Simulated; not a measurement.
# Simulated STM of Ti(0001)-c(4x2)-Co, hcp site

Wanted: filled- and empty-state images of Ti(0001)-c(4x2)-Co, hcp site.

Main program and level: unnamed code; plane-wave DFT, PBE-D3(BJ), built-in PAW, in the first sound run; inputs show where later runs differ.

## Step 1: Starting point

The cell holds 17 atoms: 16 Ti and 1 Co. Cell: a = 5.900 Å, b = 5.110 Å, c = 26.395 Å, α = 90.0°, β = 90.0°, γ = 90.0°. Vacuum lies along c.

## Step 2: Relaxing the slab

The structure is relaxed first, because levels and dipoles at a surface follow the positions of the outer atoms.

File input.yaml:

```yaml
crystal:
  lattice:
    - [5.9, 0.0, 0.0]
    - [0.0, 5.1095498823, 0.0]
    - [0.0, 0.0, 26.3945888872]
  atoms:
    - { symbol: Ti, position: [0.0, 0.33333333, 0.3220357035] }
    - { symbol: Ti, position: [0.25, 0.83333333, 0.3220357035] }
    - { symbol: Ti, position: [0.5, 0.33333333, 0.3220357035] }
    - { symbol: Ti, position: [0.75, 0.83333333, 0.3220357035] }
    - { symbol: Ti, position: [0.0, 0.0, 0.4107773774] }
    - { symbol: Ti, position: [0.25, 0.5, 0.4107773774] }
    - { symbol: Ti, position: [0.5, 0.0, 0.4107773774] }
    - { symbol: Ti, position: [0.75, 0.5, 0.4107773774] }
    - { symbol: Ti, position: [0.0, 0.33333333, 0.4995190513] }
    - { symbol: Ti, position: [0.25, 0.83333333, 0.4995190513] }
    - { symbol: Ti, position: [0.5, 0.33333333, 0.4995190513] }
    - { symbol: Ti, position: [0.75, 0.83333333, 0.4995190513] }
    - { symbol: Ti, position: [0.0, 0.0, 0.5882607252] }
    - { symbol: Ti, position: [0.25, 0.5, 0.5882607252] }
    - { symbol: Ti, position: [0.5, 0.0, 0.5882607252] }
    - { symbol: Ti, position: [0.75, 0.5, 0.5882607252] }
    - { symbol: Co, position: [0.5, 0.3333333333, 0.6779642965], spin: 2.0 }
magnetization:
  spin_polarized: true
kpoints:
  mp_grid: { grid: [5, 6, 1] }
hamiltonian:
  xc: pbe
  dispersion: d3bj
scf:
  occupations: { method: fermi_dirac, width: 0.1 }
  convergence: { dr2_threshold: 1.0e-08 }
efield:
  axis: 3
  dipole_correction: true
  ramp_position: 0.97
  ramp_width: 0.06
relax:
  f_tol: 0.015
  max_steps: 90
  constraints: [{ sites: [0, 1, 2, 3, 4, 5, 6, 7] }]
output:
  write_potential: true
  write_density: true
  volumetric_format: npy
```

On the command line:

```sh
$ dft run input.yaml --threads 4 --pin off --max-ram 12288MiB --backend cpu --events-out ev --progress --plain --runs-dir out
```

The runs that follow: band densities for the images; A changed input; the same run with other settings. Settings of the main run: cutoff 420 eV, 10×12×1 k-mesh, Fermi-Dirac occupations, smearing width 0.05 eV, collinear spin, surface Ti(0001)-c(4x2)-Co, hcp site, biases (-0.1, -0.5, -1, 0.1, 0.5, 1) V, heights (3.5) Å, PAW set soft 2, starting moments on Co, summing to 2 μB.

Q: Predict the filled states, sample bias -0.1 V, setpoint the mean density at 3.5 Å; and empty states, sample bias +1 V, setpoint the mean density at 3.5 Å.

The bright spots lie over a site between the upper atoms or, by bias and height, over Co in the filled states and over a site between the upper atoms or, by bias and height, over Co in the empty states, with corrugations from 0.14 to 0.73 Å. Between 3 and 5 Å the density falls as exp(−2κz) with κ from 1.00 to 1.15 Å⁻¹, so the current drops by a factor of 7.3 to 9.9 per ångström. A spin-polarised tip changes the corrugation; over all biases run the largest change is from 0.14 to 0.15 Å.

| Property | Result |
| --- | --- |
| work function | 4.08 eV |
| filled states, sample bias -0.1 V, setpoint the mean density at 3.5 Å | corrugation 0.14 Å, highest 1.5 Å off the nearest upper atom (Co) |
| filled states, sample bias -0.5 V, setpoint the mean density at 3.5 Å | corrugation 0.32 Å, highest over Co |
| filled states, sample bias -1 V, setpoint the mean density at 3.5 Å | corrugation 0.38 Å, highest over Co |
| empty states, sample bias +0.1 V, setpoint the mean density at 3.5 Å | corrugation 0.21 Å, highest 1.5 Å off the nearest upper atom (Co) |
| empty states, sample bias +0.5 V, setpoint the mean density at 3.5 Å | corrugation 0.39 Å, highest over Co |
| empty states, sample bias +1 V, setpoint the mean density at 3.5 Å | corrugation 0.73 Å, highest over Co |

Windows of 0.1 eV or less hold few states of the mesh, so their images are sensitive to sampling. The Tersoff-Hamann model takes an s-wave tip and leaves out forces between tip and sample. The in-plane cell was held at the value typed in, not relaxed. The magnetic order is the one reached from the typed start; other orders were not compared.

Wall times in the study that this comes from, which may hold more runs than are used here (PBE-D3(BJ), spin-polarised, Ti16Co, 17 atoms, cutoff 420 eV), all on 4 threads of Arm Neoverse V2, shared host:

| run | k-mesh | wall time |
| --- | --- | --- |
| relaxation of atoms | 5×6×1 | 29 min |
| SCF and DOS | 10×12×1 | 55 min |
| SCF (altered settings) | 3×3×1 | 5.1 min |
| SCF (altered settings) | 5×6×1 | 14 min |

[Logs are printed without paths, hosts, clocks, repeated set-up lines and the standing remarks that a program may print on its own settings, such as how far it seeks lower states.]

[Hosts, paths, dates, database ids (printed as entryN), source tags and the programs' standing remarks are cut or masked in the printed files.]
